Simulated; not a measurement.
# Simulated STM of Nb(321), part 2 of 4

Wanted: filled- and empty-state images of Nb(321).

Plane-wave DFT, PBE-D3(BJ), built-in PAW (the session's first sound run).

So far, work function, upper face (eV): step 2 (relaxing the slab) 4.03.

## 3. Band densities for the images

This step: plane-wave DFT, PBE-D3(BJ), built-in PAW; Tersoff-Hamann images.

In the Tersoff-Hamann model the current follows the density of the states between the Fermi level and the bias, at the tip's place. That density is a faint tail, so the mesh is dense, empty bands are added and converged tightly, and narrow windows give the spectrum.

File input.yaml:

```yaml
crystal:
  lattice:
    - [2.85788383, 0.0, 0.0]
    - [-0.95262794, 7.12881477, 0.0]
    - [0.0, 0.0, 25.8196209831]
  atoms:
    - { symbol: Nb, position: [0.64285714, 0.92857143, 0.3292070014] }
    - { symbol: Nb, position: [0.85714286, 0.57142857, 0.3633656011] }
    - { symbol: Nb, position: [0.07142857, 0.21428571, 0.3975242008] }
    - { symbol: Nb, position: [0.2920194316, 0.8574794604, 0.4267138112] }
    - { symbol: Nb, position: [0.4987498235, 0.5000784314, 0.4617985587] }
    - { symbol: Nb, position: [0.7225990665, 0.1408392841, 0.4961954828] }
    - { symbol: Nb, position: [0.9504958903, 0.7901771116, 0.5295259095] }
    - { symbol: Nb, position: [0.1572768467, 0.4328344428, 0.561285343] }
    - { symbol: Nb, position: [0.3829931459, 0.0722984662, 0.5972684282] }
    - { symbol: Nb, position: [0.5967254427, 0.7125991982, 0.6293944148] }
    - { symbol: Nb, position: [0.8110596739, 0.3721308547, 0.6555387761] }
kpoints:
  mp_grid: { grid: [22, 10, 1] }
hamiltonian:
  xc: pbe
  dispersion: d3bj
scf:
  occupations: { method: fermi_dirac, width: 0.05 }
  convergence: { dr2_threshold: 1.0e-09 }
  n_extra_bands: 23
efield:
  axis: 3
  dipole_correction: true
  ramp_position: 0.97
  ramp_width: 0.06
output:
  band_densities:
    - { e_range: [-0.2, 0] }
    - { e_range: [-0.7, 0] }
    - { e_range: [-1.5, 0] }
    - { e_range: [0, 0.2] }
    - { e_range: [0, 0.7] }
    - { e_range: [0, 1.5] }
    - { e_range: [-2.0, -1.8] }
    - { e_range: [-1.8, -1.6] }
    - { e_range: [-1.6, -1.4] }
    - { e_range: [-1.4, -1.2] }
    - { e_range: [-1.2, -1.0] }
    - { e_range: [-1.0, -0.8] }
    - { e_range: [-0.8, -0.6] }
    - { e_range: [-0.6, -0.4] }
    - { e_range: [-0.4, -0.2] }
    - { e_range: [0.2, 0.4] }
    - { e_range: [0.4, 0.6] }
    - { e_range: [0.6, 0.8] }
    - { e_range: [0.8, 1.0] }
    - { e_range: [1.0, 1.2] }
    - { e_range: [1.2, 1.4] }
    - { e_range: [1.4, 1.6] }
    - { e_range: [1.6, 1.8] }
    - { e_range: [1.8, 2.0] }
  band_residual_tolerance: 0.0001
  dos: { projected: true, e_range: [-5, 4] }
  write_potential: true
  write_density: true
  volumetric_format: npy
```

On the command line:

```bash
$ dft run input.yaml --threads 4 --pin off --max-ram 6144MiB --backend cpu --events-out ev --progress --plain --runs-dir out
```

Numbers of over 12 decimals in the logs are rounded to 6 here.

Output:

```text
[...]
Crystal: 11 atoms, lattice volume = 526.032 Å³
Basis set: ecut = 420 eV, 10283 PW (Γ)
Bands: 95, of which v1, the nominal top of the filled ones, is band 72 counted from 1 (71 counted from 0)
Symmetry: 1 space group operations
[...]
k-points: 112 of 220 (time reversal used)
[...]
SCF iter   1: F=—  HF=-50075.504072 eV  |F-HF|=—  |Δ(HF+E_count)|=         —  Δρ=8.68e-3  dr2=7.22e0  ethr=1.77e-3  p=-0.020 e·Å  D=-6.80e-3 V/Å  ΔV_dip=0.18 eV  dr2_dipole=2.47e-3  V_vac-E_F(+/−)=4.51/4.33 eV  ⟨swp⟩=8.4  Hψ=48002  notcnv=0  defer=458
[...]
SCF iter  11: F=-50075.294971 eV  HF=-50075.294971 eV  |F-HF|=2.04e-10  |Δ(HF+E_count)|=  5.46e-10  Δρ=9.53e-8  dr2=1.26e-10  ethr=1.00e-12  p=-0.018 e·Å  D=-6.28e-3 V/Å  ΔV_dip=0.16 eV  dr2_dipole=1.30e-14  V_vac-E_F(+/−)=4.03/3.87 eV  ⟨swp⟩=19.6  Hψ=42587  notcnv=0
SCF 1 converged in 11 iterations: F = -50075.294971 eV  dr2 = 1.26e-10
[...]
NSCF: frozen V_eff on 7 k-points
efield: sawtooth ramp at fractional position 0.9700 (kept from the solve that this one continues, or follows in the run), width 0.0600; the density the first Hamiltonian is built on has a dipole p = -0.018 e·Å; the dipole correction subtracts the counter field D = -6.28e-3 V/Å, which shifts the + side's vacuum level by +0.16 eV against the − side's; the planar-averaged density in the ramp window peaks in size at 6.2e-7 e/Å³
[...]
SCF converged after 11 iterations
Free energy (F): -50075.294971 eV
[...]
Internal energy: -50075.170082 eV  (E = F + TS)
E sigma→0 (E₀):  -50075.232526 eV
Entropy (-TS):   -0.124890 eV (-11.354 meV/atom)
Fermi energy:    4.371150 eV
Dipole field:    D = -0.006285 V/Å  (p = -0.018270 e·Å, saw-weighted, corrected)
Work function:   Φ+ = 4.0339 eV   Φ− = 3.8716 eV
[...]
--- Band table (eV; the first three rows and the last of 112) ---
  k-point 0: bands = [... 68 lower, 4.1915, 4.3018, 4.3296, 4.4674, 4.5041, 4.5777, 4.7544, 4.9682, ... 19 higher]
  k-point 1: bands = [... 68 lower, 4.1063, 4.2645, 4.3362, 4.4952, 4.5645, 4.6110, 4.6920, 4.8674, ... 19 higher]
  k-point 2: bands = [... 68 lower, 3.9952, 4.2476, 4.3329, 4.4780, 4.5593, 4.6143, 4.6819, 4.8720, ... 19 higher]
  k-point 111: bands = [... 68 lower, 4.0654, 4.2071, 4.5122, 4.5955, 4.9659, 5.1198, 5.5649, 5.6623, ... 19 higher]
--- Band densities, each state counted as filled ---
  window                                       electrons  max residual (eV)  cut levels
  e_range: [-0.2, 0]                            3.081818             3.5e-6           0
  e_range: [-0.7, 0]                           11.563636             3.5e-6           0
  e_range: [-1.5, 0]                           24.827273             3.5e-6           0
  e_range: [0, 0.2]                             3.063636             1.9e-5           0
  e_range: [0, 0.7]                             8.209091             3.4e-5           0
  e_range: [0, 1.5]                            15.818182             3.5e-5           0
  e_range: [-2, -1.8]                           1.700000             3.0e-6           0
  e_range: [-1.8, -1.6]                         4.009091             3.0e-6           0
  e_range: [-1.6, -1.4]                         4.600000             3.0e-6           0
  e_range: [-1.4, -1.2]                         3.409091             3.1e-6           0
  e_range: [-1.2, -1]                           3.354545             3.1e-6           0
  e_range: [-1, -0.8]                           2.600000             3.1e-6           0
  e_range: [-0.8, -0.6]                         3.245455             3.1e-6           0
  e_range: [-0.6, -0.4]                         3.336364             3.0e-6           0
  e_range: [-0.4, -0.2]                         3.472727             3.1e-6           0
  e_range: [0.2, 0.4]                           2.172727             2.1e-5           0
  e_range: [0.4, 0.6]                           2.036364             3.2e-5           0
  e_range: [0.6, 0.8]                           1.972727             3.4e-5           0
  e_range: [0.8, 1]                             1.727273             3.5e-5           0
  e_range: [1, 1.2]                             1.836364             3.3e-5           0
  e_range: [1.2, 1.4]                           2.045455             3.5e-5           0
  e_range: [1.4, 1.6]                           1.963636             3.4e-5           0
  e_range: [1.6, 1.8]                           1.990909             3.7e-5           0
  e_range: [1.8, 2]                             2.390909             3.5e-5           0
```

It took 3 min on 4 threads of Intel Xeon Platinum 8375C at 2.90GHz (Ice Lake), shared host; peak memory 5.4 GiB.

The column dr2 measures how far the density is from self-consistency, as an energy; F and HF (Harris–Foulkes) agree once it is small.

Numbers from this step:

```
energy at zero smearing        : -50075.2325 eV
work function, upper face      : 4.034 eV
work function, lower face      : 3.872 eV
dipole along the normal        : -0.01827 e·Å
decay constant at -0.2 V       : 1.034 Å⁻¹
decay constant at -0.7 V       : 1.061 Å⁻¹
decay constant at -1.5 V       : 1.094 Å⁻¹
decay constant at +0.2 V       : 1.035 Å⁻¹
decay constant at +0.7 V       : 1.004 Å⁻¹
decay constant at +1.5 V       : 0.9320 Å⁻¹
step between the vacuum levels : 0.1623 eV
```

Tip height over the top atom over a1 and a2. Constant current at the density 6.631e-05 e/Å^3, sample bias +0.2 V.

Values in Å, 12 rows by 16 columns, each cell a mean:
```
2.87 2.87 2.88 2.88 2.88 2.88 2.88 2.87 2.86 2.85 2.85 2.84 2.84 2.85 2.85 2.86
2.92 2.93 2.93 2.94 2.94 2.93 2.93 2.93 2.92 2.92 2.91 2.91 2.91 2.91 2.91 2.92
3.10 3.10 3.10 3.11 3.11 3.11 3.11 3.11 3.10 3.10 3.10 3.09 3.09 3.09 3.09 3.09
3.30 3.30 3.31 3.31 3.31 3.32 3.32 3.32 3.32 3.32 3.31 3.31 3.31 3.30 3.30 3.30
3.49 3.50 3.50 3.51 3.51 3.52 3.52 3.52 3.52 3.52 3.51 3.51 3.50 3.50 3.49 3.49
3.65 3.66 3.67 3.67 3.68 3.68 3.69 3.69 3.69 3.68 3.68 3.67 3.66 3.66 3.65 3.65
3.76 3.76 3.77 3.78 3.79 3.79 3.79 3.79 3.79 3.78 3.78 3.77 3.76 3.76 3.76 3.76
3.79 3.79 3.80 3.81 3.81 3.82 3.82 3.82 3.81 3.81 3.80 3.79 3.79 3.78 3.78 3.78
3.72 3.73 3.74 3.74 3.75 3.75 3.75 3.75 3.75 3.74 3.73 3.72 3.72 3.71 3.71 3.72
3.56 3.57 3.57 3.58 3.59 3.59 3.59 3.59 3.58 3.57 3.56 3.56 3.55 3.55 3.55 3.55
3.30 3.31 3.32 3.33 3.33 3.33 3.33 3.33 3.32 3.31 3.30 3.29 3.29 3.28 3.29 3.29
3.02 3.03 3.03 3.04 3.04 3.04 3.04 3.03 3.02 3.01 3.01 3.00 3.00 3.00 3.00 3.01
```
Columns: a1 from 0 to 0.95; rows upwards: a2 from 0 to 0.96.

Tip height over the top atom over a1 and a2. Constant current at the density 2.536e-04 e/Å^3, sample bias +0.7 V.

Ten even steps from '_' (2.80 Å) to '@' (3.82 Å):
```
________________________________________
________________________________________
..........................________......
::::::::::::::::::::..................::
--------------------::::::::::::::------
========================================
++++++++++++++++++++++++++++++++++++++++
****************************************
************####################********
########################################
%%%%%%%%%%%%%%%%%%%%%%%%%%%%%%%%%%%%%%%%
%%%%%%@@@@@@@@@@@@@@@@@@@@@@@@@@@@%%%%%%
@@@@@@@@@@@@@@@@@@@@@@@@@@@@@@@@@@@@@@@@
@@@@@@@@@@@@@@@@@@@@@@@@@@@@@@@@@@@@@@@@
@@@@@@@@@@@@@@@@@@@@@@@@@@@@@@@@@@@@@@@@
@@@@@@@@@@@@@@@@@@@@@@@@@@@@@@@@@@@@@@@@
@@@@@@@@@@@@@@@@@@@@@@@@@@@@@@@@@@@@@@@@
%%%%%%%%%%@@@@@@@@@@@@@@%%%%%%%%%%%%%%%%
%%%%%%%%%%%%%%%%%%%%%%%%%%%%%%%%########
##############################**********
++++++****************++++++++++++++++++
========================================
::::------------------::::::::::::::::::
........................................
________________________________________
```
Columns: a1 from 0 to 0.95; rows upwards: a2 from 0 to 0.96.

Tip height over the top atom over a1 and a2. Constant current at the density 7.616e-04 e/Å^3, sample bias +1.5 V.

Ten even steps from '0' (2.77 Å) to '9' (3.84 Å):
```
00000000000000000000
00000000000000000000
00000000000000000000
11111111111111111111
22222222222222222222
33333333333333333333
44444444444444444444
55555555555555555555
66666666666666666666
66667777777777777776
77777777777777777777
88888888888888888888
99999999999999999999
99999999999999999999
99999999999999999999
99999999999999999999
99999999999999999999
99999999999999999999
88888888888888888888
77777788777777777777
66666666666666666666
55555555555555555555
33333333333333333333
22222222222222222222
00000000000000000000
```
Columns: a1 from 0 to 0.95; rows upwards: a2 from 0 to 0.96.

Tip height over the top atom over a1 and a2. Constant current at the density 2.621e-04 e/Å^3, sample bias -1.5 V.

Ten even steps from '0' (3.05 Å) to '9' (3.76 Å):
```
00000000000000000000
00000000000000000000
00000000000000000000
11111111111111111111
22222222222211122222
33333333333333333333
44444444444444444444
55555555555555555555
66666666666666666666
77777777777777777777
88888888888888888888
88888889999888888888
99999999999999999999
99999999999999999999
99999999999999999999
99999999999999999999
99999999999999999999
88888888888888888888
77777788888877777777
66666666666666666666
55555555555555555555
44444444444444444444
22222222222222222222
11111111111111111111
00000000000000000000
```
Columns: a1 from 0 to 0.95; rows upwards: a2 from 0 to 0.96.

Density over a1 and a2. Constant height 3.5 Å over the top atom, sample bias +0.7 V.

Ten even steps from '_' (0.77 × 1e-4 e/Å³) to '@' (5.01 × 1e-4 e/Å³):
```
________________________________________
________________________________________
________________________________________
________________________________________
........................................
........................................
::::::::::::::::::::::::::::::::::::::::
----------------------------------------
========================================
++++++++++++++++++++++++++++++++++++++++
****************************************
########################################
%%%%%%%%%%%%%%%%%%%%%%%%%%%%%%%%%%%%%%%%
%%%%%%@@@@@@@@@@@@@@@@@@@@@@@@@@%%%%%%%%
@@@@@@@@@@@@@@@@@@@@@@@@@@@@@@@@@@@@@@@@
%%%%@@@@@@@@@@@@@@@@@@@@@@@@@@@@%%%%%%%%
%%%%%%%%%%%%@@@@@@@@%%%%%%%%%%%%%%%%%%%%
########################################
++++**********************++++++++++++++
========================================
----------------------------------::----
..::::::::::::::::::::::::..............
........................................
________________________________________
________________________________________
```
Columns: a1 from 0 to 0.95; rows upwards: a2 from 0 to 0.96.

The local density of states 4 A over the top atom by energy, zero at the Fermi level; values in e/(Å³ eV):

```csv
energy (eV),mean over the cell,over Nb (atom 11)
-1.90,4.3e-6,7.6e-6
-1.70,1.2e-5,1.7e-5
-1.50,1.6e-5,1.9e-5
-1.30,2.6e-5,2.8e-5
-1.10,3.1e-5,2.7e-5
-0.90,2.9e-5,3.4e-5
-0.70,6.1e-5,1.0e-4
-0.50,7.9e-5,1.4e-4
-0.30,8.0e-5,1.4e-4
-0.10,1.3e-4,2.4e-4
0.10,1.2e-4,2.1e-4
0.30,1.2e-4,2.0e-4
0.50,1.6e-4,2.7e-4
0.70,1.8e-4,3.0e-4
0.90,1.9e-4,3.1e-4
1.10,2.7e-4,4.9e-4
1.30,3.2e-4,6.1e-4
1.50,3.4e-4,6.7e-4
1.70,2.3e-4,4.4e-4
1.90,4.5e-4,8.5e-4
```

States from 0 to 0.2 eV. The planar mean of the window's density by height over the top atom:

```
height over the top atom (Å)  planar mean of the window's density (e/Å³)
                        1.50                                     0.00286
                        1.75                                     0.00189
                        2.00                                     0.00122
                        2.25                                      7.7e-4
                        2.50                                      4.8e-4
                        2.75                                      3.0e-4
                        3.00                                      1.8e-4
                        3.25                                      1.1e-4
                        3.50                                      6.6e-5
                        3.75                                      4.0e-5
                        4.00                                      2.4e-5
                        4.25                                      1.4e-5
                        4.50                                      8.3e-6
                        4.75                                      4.9e-6
                        5.00                                      2.9e-6
                        5.25                                      1.7e-6
                        5.50                                      9.9e-7
                        5.75                                      5.8e-7
                        6.00                                      3.4e-7
                        6.25                                      2.0e-7
                        6.50                                      1.1e-7
                        6.75                                      6.7e-8
                        7.00                                      3.9e-8
```

Projected DOS per atom over height of the atomic layer and energy from the Fermi level. Layers: Nb Nb Nb Nb Nb Nb Nb Nb Nb Nb Nb from below.

Values in states/eV, 22 rows by 11 columns, each cell a mean:
```
1.69 1.61 1.22 1.64 1.22 1.13 1.23 1.45 1.23 1.52 1.56
1.63 1.48 1.18 1.24 1.05 0.98 1.11 1.08 1.06 1.41 1.36
1.52 1.33 0.97 0.93 0.84 0.78 0.86 0.90 0.95 1.23 1.29
1.28 1.10 0.78 0.70 0.60 0.59 0.63 0.71 0.90 1.08 1.14
1.19 1.04 0.80 0.61 0.57 0.56 0.57 0.54 0.85 0.99 1.15
1.33 0.94 0.74 0.52 0.54 0.53 0.56 0.45 0.85 1.02 1.22
1.48 0.96 0.79 0.46 0.56 0.61 0.62 0.45 0.89 1.04 1.30
2.00 1.46 1.06 0.72 0.94 1.04 0.95 0.70 1.00 1.28 1.59
1.94 1.53 1.40 1.10 1.27 1.26 1.27 1.11 1.45 1.50 1.79
2.01 1.74 1.41 1.31 1.25 1.27 1.33 1.30 1.46 1.74 1.80
1.81 1.54 1.30 0.99 1.03 1.15 1.15 1.04 1.33 1.48 1.54
1.84 1.67 1.56 1.31 1.41 1.37 1.41 1.23 1.68 1.68 1.67
1.85 1.80 2.24 1.97 2.15 2.26 2.09 1.93 2.16 1.78 1.94
0.80 0.86 0.82 0.74 0.81 0.72 0.81 0.76 0.82 0.92 0.94
1.02 1.28 1.05 1.16 0.99 0.90 0.97 1.07 0.99 1.17 1.10
1.23 1.32 1.49 1.81 1.31 1.36 1.32 1.74 1.44 1.39 1.39
0.68 0.87 1.06 1.26 1.28 1.27 1.22 1.36 0.98 0.94 0.85
0.49 0.73 0.93 1.18 1.40 1.36 1.33 1.31 0.90 0.74 0.62
0.16 0.24 0.32 0.35 0.39 0.39 0.38 0.38 0.32 0.25 0.18
0.10 0.14 0.17 0.19 0.15 0.14 0.15 0.18 0.17 0.13 0.11
0.08 0.11 0.13 0.15 0.12 0.11 0.12 0.14 0.13 0.11 0.08
0.02 0.04 0.06 0.08 0.10 0.10 0.10 0.09 0.05 0.04 0.02
```
Columns: height of the atomic layer (Å) from 8.5 to 16.9 (not evenly spaced); rows upwards: energy from the Fermi level (eV) from -4.97 to 2.87.

Band density in the cb plane at fractional x = 0.597, with atoms of Nb within 0.2 Å of it.

Ten steps, logarithmic in the rise over the least value, from '0' (0.000 Å⁻³) to '9' (0.065 Å⁻³), each cell a mean:
```
12356899987655566666666665677654321100000000
12356899998666776666666555567764321100000000
12346799987657875566666555578864321100000000
12345689875545665555677666689876432100000000
11234577765444556666677666789998532110000000
01234566765445566666666567888998543210000000
01123456676555667766665556778986543211000000
00123455678766677887665555568876543221000000
00112345688766788987665555456776544321000000
00012235676666788876666665445676554321100000
00011234566555668986656665455787665432100000
00011234566655557876656665556898776432100000
00011234456655555666555555556787776432100000
00011234456665555666555555556777665432100000
00112234456666566678656655567776554321100000
00112344555665566789877766677765443221000000
01223455665555566789988777887655432210000000
11234568765555556788877778886554332110000000
12345689976554556677667776787654322100000000
```
Columns run along c (16.0 Å, from fractional 0.23 to 0.85 of the cell), rows up along b (7.2 Å). Atoms in or near the plane, at fractional coordinates: Nb at (0.33, 0.93), Nb at (0.63, 0.71).

Band density in the cb plane at fractional x = 0.597, with atoms of Nb within 0.2 Å of it.

Ten steps, logarithmic in the rise over the least value, from '0' (0.00 Å⁻³) to '9' (0.20 Å⁻³), each cell a mean:
```
12357999998765667777666666677654321100000000
12357999999877777666666666677664322100000000
12356899988767887666676666778765432100000000
12345689876656776666777667789986532110000000
11234577765545666666777667899998643210000000
01234566765555666666766667899998643210000000
01123456777666667777665567789997643211000000
00123456789876678887666556678987654321000000
00112346789877789987666655566777654321000000
00012346777777789976666665556777654321100000
00012245666666668986667776556798765432100000
00011234566666667877666766667899876432100000
00011234556666656677666666667898876432100000
00011234456666666677666665667787665431100000
00112234556676666689766666667776554321000000
00122344556666666689877776677765443211000000
01123456666665566789987788887655432110000000
11234568776655566788777778986554332110000000
12346789987665566777766667886554322100000000
```
Columns run along c (16.0 Å, from fractional 0.23 to 0.85 of the cell), rows up along b (7.2 Å). Atoms in or near the plane, at fractional coordinates: Nb at (0.33, 0.93), Nb at (0.63, 0.71).

Band density in the cb plane at fractional x = 0.597, with atoms of Nb within 0.2 Å of it.

Values in Å⁻³, 10 rows by 16 columns, each cell a mean:
```
0.01 0.08 0.37 0.29 0.12 0.11 0.09 0.09 0.07 0.09 0.10 0.04 0.01 0.00 0.00 0.00
0.01 0.06 0.29 0.20 0.11 0.14 0.08 0.10 0.10 0.11 0.21 0.06 0.01 0.00 0.00 0.00
0.00 0.03 0.11 0.10 0.05 0.09 0.09 0.11 0.11 0.20 0.34 0.18 0.02 0.00 0.00 0.00
0.00 0.02 0.07 0.16 0.09 0.10 0.14 0.09 0.07 0.14 0.29 0.15 0.03 0.00 0.00 0.00
0.00 0.01 0.06 0.22 0.15 0.21 0.26 0.09 0.07 0.07 0.13 0.11 0.03 0.01 0.00 0.00
0.00 0.01 0.04 0.08 0.09 0.13 0.21 0.09 0.10 0.06 0.12 0.18 0.05 0.01 0.00 0.00
0.00 0.01 0.02 0.06 0.08 0.07 0.11 0.09 0.08 0.07 0.17 0.24 0.07 0.01 0.00 0.00
0.00 0.01 0.03 0.06 0.10 0.07 0.13 0.14 0.08 0.07 0.15 0.10 0.03 0.00 0.00 0.00
0.00 0.01 0.05 0.08 0.08 0.07 0.17 0.26 0.15 0.19 0.15 0.05 0.01 0.00 0.00 0.00
0.00 0.04 0.22 0.17 0.07 0.07 0.16 0.14 0.11 0.22 0.11 0.03 0.01 0.00 0.00 0.00
```
Columns run along c (16.0 Å, from fractional 0.23 to 0.85 of the cell), rows up along b (7.2 Å). Atoms in or near the plane, at fractional coordinates: Nb at (0.33, 0.93), Nb at (0.63, 0.71).

By hand: a state at energy E under a flat barrier decays with κ = 0.512 √(barrier in eV) Å⁻¹. For the window at +0.2 V the mean barrier is 4.03 − (+0.10) = 3.93 eV, so κ = 1.02 Å⁻¹ for states at the zone centre; the fit gives 1.04 Å⁻¹. The two agree.

Over the biases and setpoints the corrugation runs from 0.71 to 1.1 Å.

[end of part 2 of 4]

[Logs are printed without paths, hosts, clocks, repeated set-up lines and the standing remarks that a program may print on its own settings, such as how far it seeks lower states.]

[Hosts, paths, dates, database ids (printed as entryN), source tags and the programs' standing remarks are cut or masked in the printed files.]
